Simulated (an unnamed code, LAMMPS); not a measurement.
# A ladder of settings on aqueous Rb+ and HSO4-, 2.2 mol of salt per kg of water at 360 K (82 atoms), part 2 of 3

One fixed geometry of aqueous Rb+ and HSO4-, 2.2 mol of salt per kg of water at 360 K (82 atoms) is solved on a ladder of settings. A setting counts as converged where the r.m.s. difference of forces stays under 1 % of the r.m.s. force.

unnamed code; Kohn-Sham DFT, PBE+D4, PAW (set soft_2), plane waves.

The cell: 29 O, 1 S, 51 H and 1 Rb. The network of contacts between molecules at the start is that of the classical potential that made the cell. The concentration wasn't checked against solubility and may exceed it. The density was typed from a rule of thumb and may lie off the real one at this temperature. Only the Γ point is sampled in the main run, in a cell whose shortest periodic width is 9 Å.

So far. Step 4 (K-mesh 2×2×2): Forces differ from the reference by 7.0 meV/Å r.m.s., 1.1 % of their size, over a tolerance of 1 %; the energy by -1.1 meV/atom and the gap by +0.0069 eV. It took 1.8 min and 9 cycles; the reference's time can't be set against it, since the two runs asked for unlike analyses. This is the tighter run, so the reference isn't converged in this setting (nor is this run shown to be).

### 5. Charge -1 (smearing 0.025 eV, spin polarised)

One electron is added with the atoms held, which probes the frontier levels; spin is allowed. Besides, the occupations change to fermi-dirac smearing of 0.025 eV.

input.yaml

```yaml
crystal:
  lattice:
    - [9.41076, 0.0, 0.0]
    - [0.0, 9.41076, 0.0]
    - [0.0, 0.0, 9.41076]
  atoms:
    [... the 82 atom lines of step 3 ...]
total_charge: -1
kpoints:
  mp_grid: { grid: [1, 1, 1] }
hamiltonian:
  xc: pbe
  dispersion: d4
scf:
  occupations: { method: fermi_dirac, width: 0.025 }
  lower_state_search: "off"
output:
  forces: true
  stress: true
  populations: true
  dos:
    method: { smearing: { sigma: 0.08 } }
    de: 0.1
    projected: { site_lists: { H: [H], O: [O], Rb: [Rb], S: [S] } }
  eigenvalues: true
  write_density: true
  write_potential: true
  volumetric_format: npy
magnetization:
  spin_polarized: true
```

Run with:

```
dft run input.yaml --threads 4 --pin off --max-ram 8192MiB --backend cpu --events-out ev --progress --plain --runs-dir out
```

Numbers of over 12 decimals in the logs are rounded to 6 here.

What it wrote:

```text
[...]
Crystal: 82 atoms, lattice volume = 833.440 Å³
Basis set: ecut = 420 eV, 16279 PW (Γ), exchange–correlation on 128×128×128 points (8 copies of the dense FFT grid, shifted against one another)
Bands: 203, of which v1, the nominal top of the filled ones, is band 121 counted from 1 (120 counted from 0)
Symmetry: 1 space group operations
[...]
k-points: 1
[...]
SCF iter   1: F=—  HF=-21468.895416 eV  |F-HF|=—  |Δ(HF+E_count)|=         —  Δρ=5.18e-2 (↑5.18e-2 ↓5.18e-2)  dr2=8.66e1  dr2_m=0.00e0  M=0.000 μB ∫|m|=0.000 μB  β_m=0.30  ethr=3.10e-3  ⟨swp⟩=6.0  Hψ=966  notcnv=0  defer=53
[...]
spin=Collinear: Resta preconditioning applied to the charge; magnetization (m = ρ↑ − ρ↓) channel mixes plain (no charge-response kernel on spin).
SCF iter   2: F=—  HF=-21448.656864 eV  |F-HF|=—  |Δ(HF+E_count)|=    2.02e1  Δρ=2.58e-2 (↑2.58e-2 ↓2.58e-2)  dr2=2.01e1  dr2_m=0.00e0  M=0.000 μB ∫|m|=0.000 μB  β_m=0.41  ethr=3.10e-3  ⟨swp⟩=3.0  Hψ=369  notcnv=0  defer=74
SCF iter   3: F=—  HF=-21443.829171 eV  |F-HF|=—  |Δ(HF+E_count)|=    4.83e0  Δρ=1.19e-2 (↑1.19e-2 ↓1.19e-2)  dr2=2.62e0  dr2_m=0.00e0  M=0.000 μB ∫|m|=0.000 μB  β_m=0.63  ethr=3.10e-3  ⟨swp⟩=2.0  Hψ=361  notcnv=0  defer=76
[...]
SCF iter  12: F=—  HF=-21443.324828 eV  |F-HF|=—  |Δ(HF+E_count)|=   2.45e-6  Δρ=2.17e-6 (↑2.17e-6 ↓2.17e-6)  dr2=1.95e-7  dr2_m=0.00e0  M=0.000 μB ∫|m|=0.000 μB  β_m=0.70  ethr=8.20e-10  ⟨swp⟩=2.0  Hψ=246  notcnv=0  defer=76
SCF iter  13: F=-21443.324828 eV  HF=-21443.324828 eV  |F-HF|=4.34e-8  |Δ(HF+E_count)|=   4.29e-7  Δρ=5.77e-7 (↑5.77e-7 ↓5.77e-7)  dr2=1.70e-8  dr2_m=0.00e0  M=0.000 μB ∫|m|=0.000 μB  ethr=4.15e-11  ⟨swp⟩=19.0  Hψ=1822  notcnv=0
SCF 1 converged in 13 iterations: F = -21443.324828 eV  dr2 = 1.70e-8
[...]
SCF converged after 13 iterations
Magnetization: 0.0000 μB (120.5000 up, 120.5000 down)
Absolute magnetization: 0.0000 μB (∫|ρ↑−ρ↓|)
[...]
Per-site moments (μB) at R_I (Å): [(0.0, 0.414794), (0.0, 0.584237), (0.0, 0.584237), (0.0, 0.594622), (0.0, 0.594272), (0.0, 0.414794), (0.0, 0.412488), (0.0, 0.412510), [...]
Free energy (F): -21443.324828 eV
[...]
Internal energy: -21443.290171 eV  (E = F + TS)
E sigma→0 (E₀):  -21443.307500 eV
Entropy (-TS):   -0.034657 eV (-0.423 meV/atom)
Fermi energy:    2.551555 eV
[...]
Σ components = -21443.324828   (vs F -21443.324828, Δ=0.00e0)
--- Forces (eV/Å), atoms counted from 1 ---
  atom   1  O      0.91391919     2.32458317     1.43261522
  atom   2  S     -1.50767491    -0.00619916     0.05307896
  atom   3  O      1.17386769    -0.47645596    -2.65004912
  atom   4  O      0.97122878    -1.38744957     1.08352193
[...]
atom  82  Rb    -0.14612047     0.11662474    -0.11269362
  max |Σ_I F_I| component: 3.70e-5 eV/Å
--- Stress (GPa, compression-positive) ---
       -0.939069       0.063435      -0.020643
        0.063435      -0.089711       0.117964
       -0.020643       0.117964      -0.871441
  P = ⅓ Tr σ = -0.6334 GPa (-6.334 kbar)
--- Band table (eV) ---
[...]
--- Löwdin populations: 82 sites ---
  site symbol       q [e]    m [muB]
     0      O      6.6599     0.0000
     1      S      3.4456     0.0000
     2      O      6.7579     0.0000
[...]
81     Rb      8.2328     0.0000
  spilling = 0.012068 (of n_electrons = 241.000000)
```

Elapsed: 31 s, on 4 threads of Arm Neoverse N1, shared host; peak memory 1.2 GiB.

The program notes that spin was on with no starting moments.

Keys that differ from the reference: magnetization.spin_polarized = true, scf.lower_state_search = "off", scf.occupations.method = "fermi_dirac", scf.occupations.width = 0.025 and total_charge = -1.

Forces differ from the reference by 71 meV/Å r.m.s., 11 % of their size. The charged cell sits on a uniform background, and 2 levels, counted over both spins, are partly filled, with a moment of 0.00 μB; smearing, self-interaction or a start without moments can each leave the charge so.

Read from the output:

- free energy: -21443.3248 eV
- free energy per atom: -261.5040 eV/atom
- SCF cycles: 13
- pressure: -0.6334 GPa
- r.m.s. force component: 0.6116 eV/Å
- longest force: 2.937 eV/Å
- Fermi energy: 2.552 eV
- levels partly filled by over 2 per cent: 2
- spilling of the projection: 0.01207

Length of the force by element and coordination:

```csv
element,coordination,atoms,mean length of the force (eV/Å),spread,least,most
H,all,51,0.970,0.258,0.242,1.50
O,all,29,0.909,0.704,0.172,2.94
O,1,3,2.39,0.396,2.01,2.94
O,2,20,0.741,0.563,0.172,2.88
O,3,6,0.729,0.187,0.480,1.09
Rb,all,1,0.218,0,0.218,0.218
S,all,1,1.51,0,1.51,1.51
```

Löwdin charges by element and coordination (they lack the spilled electrons, 0.035 e an atom on average):

```csv
element,coordination,atoms,mean charge (e),spread,least,most
H,all,51,0.377,0.0104,0.351,0.400
O,all,29,-0.712,0.0304,-0.792,-0.650
O,1,3,-0.769,0.0165,-0.792,-0.757
O,2,20,-0.698,0.0208,-0.730,-0.650
O,3,6,-0.727,0.0206,-0.754,-0.703
Rb,all,1,0.767,0,0.767,0.767
S,all,1,2.55,0,2.55,2.55
```

States in the cell by windows of 1 eV, zero at the Fermi level; the larger projections on atomic orbitals stand beside the total:

```csv
from (eV),to (eV),total up,total down,O p,H s,O s
-14,-13,0.0,0.0,0.0,0.0,0.0
-13,-12,5.9,5.9,4.1,1.4,0.4
-12,-11,9.2,9.2,12.4,5.3,0.2
-11,-10,14.1,14.1,19.4,7.2,0.6
-10,-9,2.8,2.8,4.0,1.0,0.3
-9,-8,5.0,5.0,8.2,0.8,0.8
-8,-7,12.0,12.0,19.9,1.7,2.0
-7,-6,11.4,11.4,19.8,0.9,1.6
-6,-5,16.2,16.2,31.6,0.2,0.2
-5,-4,12.4,12.4,24.4,0.1,0.0
-4,-1,0.0,0.0,0.0,0.0,0.0
-1,0,0.6,0.6,0.0,0.6,0.3
0,1,0.4,0.4,0.0,0.4,0.2
1,2,2.0,2.0,0.4,2.1,0.6
2,3,4.2,4.2,0.8,4.5,1.2
3,4,10.8,10.8,2.5,9.1,2.0
4,5,9.3,9.3,1.9,5.8,1.1
```

The curve was stored every 0.10 eV, coarse against its broadening of 0.08 eV, so these counts are rough.

Between -26 and -14 eV lie 58 more states.

The levels nearest the highest filled one (over half full), pooled over k-points and spins:

```csv
level less the highest filled one (eV),occupation
-0.310,1
-0.310,1
-0.169,1
-0.169,1
0,1
0,1
4.22,0.5
4.22,0.5
6.09,0
6.09,0
6.17,0
6.17,0
```

Valence density in the ac plane at fractional y = 0.420, with atoms of S and O and H within 0.2 Å of it. It is the smooth field of the valence electrons, not physical close to the nuclei.

Ten steps, logarithmic in the rise over the least value, from '_' (0.0 e/Å³) to '@' (7.2 e/Å³), each cell a mean:
```
____________________..--++++--..____________________
____________________..::----::______________________
__________________..........__________________......
..__________......::::::....______________....::::..
..____....::--::--======::..__________....::----::..
..____::--++++++++++++++--::________..::::--====::..
____..::++##%%##**++++++==::________..::--====--::..
......--++##%%##**==++++==::..______..::::----::....
::------==++++++++**####++--..________....::....::::
++****++--::::--==**%%@@%%++::____________....::--==
%%%%##++::......--**@@@@@@++::______________..::==**
@@@@##==..______::++##%%##==::______________..::==##
####++::..______..::======::..____________..::::--++
====::..__________....::....__________..::--====----
......____....__________..__________..--++****++--..
______..::----::__________________..--**%%@@%%++::..
______::==****==::________________..--**@@@@%%++::__
____..::++##%%**--..________________::==**##**--..__
____..--**%%@@##==::..______________..::------::____
____..==**%%%%##==::::--::::::..________......______
____..==****++==::--++++++++==::..__________________
____..::----::....::++**##%%**==..__________________
________....______..--++##%%**==..__________________
____________________::==****++--..__________________
```
Columns run along a (9.4 Å), rows up along c (9.4 Å). Atoms in or near the plane, at fractional coordinates: S at (0.37, 0.70), O at (0.43, 0.56), H at (0.10, 0.58), O at (0.81, 0.32), H at (0.87, 0.40), H at (0.49, 0.97), H at (0.41, 0.12).

Electrostatic potential energy in the ac plane at fractional y = 0.420, with atoms of S and O and H within 0.2 Å of it. With pseudopotentials it is smooth inside the atoms' cores, unlike the true potential.

Ten even steps from '0' (-41 eV) to '9' (6 eV), each cell a mean:
```
99999999999822899999999999
99999999999866899999999999
99999999999988999999999999
99999999999999999999999999
99999999877789999999987789
99999877411478999999984489
99998313000058999999987889
99997313000058999999999999
98778877300269999999999999
76128998750028999999999988
00158999960007999999999885
00489999983139999999999983
33799999999889999999998897
99999999999999999999984489
99999999999999999999751289
99998778999999999997102799
99998338999999999996002899
99997216999999999999536999
99995003999999999999999999
99984005998899999999999999
99961479982377999999999999
99987899984321699999999999
99999999998711599999999999
99999999999854899999999999
```
Columns run along a (9.4 Å; values clipped at the 3rd and 97th percentile), rows up along c (9.4 Å). Atoms in or near the plane, at fractional coordinates: S at (0.37, 0.70), O at (0.43, 0.56), H at (0.10, 0.58), O at (0.81, 0.32), H at (0.87, 0.40), H at (0.49, 0.97), H at (0.41, 0.12).

### 6. Functional PBE0+D4

PBE0 mixes in a quarter of exact exchange at all ranges. Besides, the parameters of the dispersion term change with the functional.

This step: Kohn-Sham DFT, PBE0+D4, PAW (set soft_2), plane waves (unnamed code).

input.yaml, the sections that differ from step 5:

```yaml
hamiltonian:
  xc: pbe0
  dispersion: d4
scf:
  occupations: { method: fixed }
output:
  forces: true
  stress: true
  populations: true
  dos:
    method: { smearing: { sigma: 0.08 } }
    de: 0.1
    projected: { site_lists: { H: [H], O: [O], Rb: [Rb], S: [S] } }
  eigenvalues: true
# crystal, kpoints: as in step 5
# total_charge: removed
# magnetization: removed
```

What it wrote:

```text
Warning: output.stress: scf.convergence.dr2_threshold = 1e-7 eV (the SCF's general default) is looser than the 1.6e-9 eV advised for a printed stress (1e-10 eV for each atom of the cell: 82, of which 16 are counted). What an SCF threshold leaves in a stress goes as its square root, and in the free energy as the threshold itself, and one threshold admits the most on a small cell: [...]
Warning: output.stress: scf.exx.energy_threshold = 1e-6 eV is looser than the 1.6e-7 eV advised for a stress under a hybrid functional (1e-8 eV for each atom of the cell: 82, of which 16 are counted). Every SCF of the exchange loop can meet its threshold on dr2 while the loop round them stops early: [...]
[...]
davidson cushion auto → on  (no smearing: the cushion is to keep the highest requested band from converging to the state above it; pin scf.eigensolver.cushion to override)
Crystal: 82 atoms, lattice volume = 833.440 Å³
Basis set: ecut = 420 eV, 16279 PW (Γ), exchange–correlation on 128×128×128 points (8 copies of the dense FFT grid, shifted against one another)
Bands: 202, of which v1, the nominal top of the filled ones, is band 120 counted from 1 (119 counted from 0)
Symmetry: 1 space group operations
[...]
k-points: 1
[...]
SCF iter   1: F=—  HF=-21445.658394 eV  |F-HF|=—  |Δ(HF+E_count)|=         —  Δρ=3.29e-3  dr2=1.33e-1  ethr=1.77e-3  ⟨swp⟩=9.0  Hψ=1124  notcnv=0
[...]
SCF iter   4: F=-21445.585232 eV  HF=-21445.585960 eV  |F-HF|=7.27e-4  |Δ(HF+E_count)|=   2.39e-3  Δρ=3.80e-4  dr2=8.70e-4  ethr=1.78e-6  ⟨swp⟩=3.0  Hψ=545  notcnv=0
SCF 1 stopped early in 4 iterations: F = -21445.585232 eV  dr2 = 8.70e-4
[...]
Exchange kernel: α = 0.2500, full range, Wigner–Seitz truncation, v(0) = 3035.2346 eV·Å³, q-mesh 1×1×1, nearest image of the exchange supercell L = 9.41 Å, pair-density grid 48×48×48, without the augmentation charges, whose exchange is taken in its separable form (sized by the pseudopotential files, 64×64×64 at the most)
Frozen-core exchange: fock
SCF iter   1: F=—  HF=-21446.559721 eV  |F-HF|=—  |Δ(HF+E_count)|=         —  Δρ=5.68e-3  dr2=1.99e-1  ethr=3.63e-6  ⟨swp⟩=9.0  Hψ=1075  notcnv=0
[...]
SCF iter   5: F=—  HF=-21446.586780 eV  |F-HF|=—  |Δ(HF+E_count)|=   1.65e-3  Δρ=2.42e-4  dr2=4.54e-4  ethr=2.18e-7  ⟨swp⟩=6.0  Hψ=589  notcnv=0
SCF iter   6: F=-21446.586637 eV  HF=-21446.586655 eV  |F-HF|=1.79e-5  |Δ(HF+E_count)|=   1.26e-4  Δρ=5.97e-5  dr2=2.24e-5  ethr=1.69e-7  ⟨swp⟩=3.0  Hψ=540  notcnv=0
SCF 2 stopped early in 6 iterations: F = -21446.586637 eV  dr2 = 2.24e-5
  Residual-converged pass: ⟨swp⟩=4.0  Hψ=561  notcnv=0  max |occ|·‖R‖ = 4.3e-6 eV (tolerance 6.7e-6 eV)  dr2=2.28e-5  dr2_onsite=9.69e-7  max |Δocc| = 0.0e0
hybrid outer 1: dexx = +1.008e-1 eV, tail = 1.35e-4 eV
[...]
Frozen-core exchange: fock
SCF iter   1: F=—  HF=-21446.585937 eV  |F-HF|=—  |Δ(HF+E_count)|=         —  Δρ=3.74e-5  dr2=5.70e-6  ethr=2.82e-7  ⟨swp⟩=6.0  Hψ=500  notcnv=0
[...]
SCF iter   5: F=-21446.585940 eV  HF=-21446.585940 eV  |F-HF|=7.20e-10  |Δ(HF+E_count)|=   6.71e-9  Δρ=7.09e-7  dr2=7.67e-9  ethr=9.69e-12  ⟨swp⟩=3.0  Hψ=548  notcnv=0
SCF 3 converged in 5 iterations: F = -21446.585940 eV  dr2 = 7.67e-9
[...]
hybrid outer 2: dexx = +2.567e-6 eV, tail = 3.66e-8 eV, Δε = 1.71e-3 eV (about 3.08e-5 eV left of the loop's levels), ΔF = 4.19e-3 eV/Å (tail 3.69e-4)
hybrid SCF converged: 2 outer / 11 inner (+4 warm-up), last move |dexx| = 2.57e-6 eV, tail = 3.66e-8 eV
Stability not checked: this state was not tested for a lower state beside it, because the functional holds exact exchange (a hybrid, or Hartree-Fock), whose exchange loop this test does not read (fock_operator; see scf.lower_state_search)
Free energy (F): -21446.585940 eV
Frozen-core exchange: fock
[...]
Internal energy: -21446.585940 eV  (E = F + TS)
E sigma→0 (E₀):  -21446.585940 eV
Fermi energy:    -3.386567 eV
[...]
Σ components = -21446.585940   (vs F -21446.585940, Δ=3.64e-12)
--- Forces (eV/Å), atoms counted from 1 ---
  atom   1  O     -0.09112900     1.87580759     1.19408253
  atom   2  S     -1.49803886     0.21913424     0.06723656
  atom   3  O      0.62509383    -0.53975677    -1.35663306
  atom   4  O      0.76320573    -0.38803768     0.23195702
[...]
atom  82  Rb    -0.13700404     0.05431526    -0.10807163
  max |Σ_I F_I| component: 6.45e-4 eV/Å
--- Stress (GPa, compression-positive) ---
       -3.975438       0.114322       0.145034
        0.114322      -2.836629      -0.018737
        0.145034      -0.018737      -3.707277
  P = ⅓ Tr σ = -3.5064 GPa (-35.064 kbar)
--- Band table (eV) ---
[...]
--- Löwdin populations: 82 sites ---
  site symbol       q [e]
     0      O      6.6720
     1      S      3.3703
     2      O      6.7810
[...]
81     Rb      8.1087
  spilling = 0.011840 (of n_electrons = 240.000000)
```

Elapsed: 3.1 min, on 4 threads; peak memory 1.6 GiB; 8.1 min of CPU time.

The program notes that the exchange threshold is loose for the stress and the SCF threshold is loose for the stress.

Forces differ from the reference by 374 meV/Å r.m.s., 58 % of their size; the pressure by -2.5 GPa and the gap by +2.7 eV. It took 3.1 min and 15 cycles; the reference's time can't be set against it, since the two runs asked for unlike analyses.

### 7. Cutoff 500 eV

The basis is enlarged, to see how much basis error the reference still holds. It goes from 420 to 500 eV.

This step: Kohn-Sham DFT, PBE+D4, PAW (set soft_2), plane waves (unnamed code).

input.yaml, the sections that differ from step 6:

```yaml
hamiltonian:
  xc: pbe
  dispersion: d4
output:
  forces: true
  stress: true
  populations: true
  dos:
    method: { smearing: { sigma: 0.15 } }
    de: 0.1
    projected: { site_lists: { H: [H], O: [O], Rb: [Rb], S: [S] } }
  eigenvalues: true
basis:
  ecutwfc: "500 eV"
# crystal, kpoints, scf: as in step 6
```

What it wrote:

```text
[...]
Crystal: 82 atoms, lattice volume = 833.440 Å³
Basis set: ecut = 500 eV, 21247 PW (Γ), exchange–correlation on 144×144×144 points (8 copies of the dense FFT grid, shifted against one another)
Bands: 202, of which v1, the nominal top of the filled ones, is band 120 counted from 1 (119 counted from 0)
Symmetry: 1 space group operations
[...]
k-points: 1
[...]
SCF iter   1: F=—  HF=-21446.199417 eV  |F-HF|=—  |Δ(HF+E_count)|=         —  Δρ=3.46e-3  dr2=1.35e-1  ethr=1.77e-3  ⟨swp⟩=4.0  Hψ=788  notcnv=0  defer=75
[...]
SCF iter   8: F=—  HF=-21446.124138 eV  |F-HF|=—  |Δ(HF+E_count)|=   8.09e-7  Δρ=8.83e-6  dr2=5.80e-7  ethr=6.15e-10  ⟨swp⟩=3.0  Hψ=289  notcnv=0  defer=75
SCF iter   9: F=-21446.124138 eV  HF=-21446.124138 eV  |F-HF|=9.84e-9  |Δ(HF+E_count)|=   6.89e-8  Δρ=1.77e-6  dr2=2.42e-8  ethr=4.17e-11  ⟨swp⟩=15.0  Hψ=1610  notcnv=0
SCF 1 converged in 9 iterations: F = -21446.124138 eV  dr2 = 2.42e-8
[...]
SCF converged after 9 iterations
Free energy (F): -21446.124138 eV
[...]
Internal energy: -21446.124138 eV  (E = F + TS)
E sigma→0 (E₀):  -21446.124138 eV
Fermi energy:    -1.529714 eV
[...]
Σ components = -21446.124138   (vs F -21446.124138, Δ=0.00e0)
--- Forces (eV/Å), atoms counted from 1 ---
  atom   1  O      0.79347029     2.28401291     1.43030502
  atom   2  S     -1.50098751     0.11668768     0.05681836
  atom   3  O      1.10835598    -0.54081663    -2.52993119
  atom   4  O      0.99814937    -1.32373288     1.00271183
[...]
atom  82  Rb    -0.14708809     0.08944642    -0.11480003
  max |Σ_I F_I| component: 2.54e-5 eV/Å
--- Stress (GPa, compression-positive) ---
       -1.344595       0.065938       0.003392
        0.065938      -0.439474       0.060547
        0.003393       0.060547      -1.222483
  P = ⅓ Tr σ = -1.0022 GPa (-10.022 kbar)
--- Band table (eV) ---
[...]
--- Löwdin populations: 82 sites ---
  site symbol       q [e]
     0      O      6.6533
     1      S      3.4377
     2      O      6.7515
[...]
81     Rb      8.1200
  spilling = 0.011890 (of n_electrons = 240.000000)
```

The job ended after 26 s (4 threads; peak memory 1 GiB).

Forces differ from the reference by 5.8 meV/Å r.m.s., 0.89 % of their size, within a tolerance of 1 %; the energy by -3.9 meV/atom and the pressure by -0.035 GPa.

(Part 2 of 3 ends here.)

[Logs are printed without paths, hosts, clocks, repeated set-up lines and the standing remarks that a program may print on its own settings, such as how far it seeks lower states.]

[Hosts, paths, dates, database ids (printed as entryN), source tags and the programs' standing remarks are cut or masked in the printed files.]
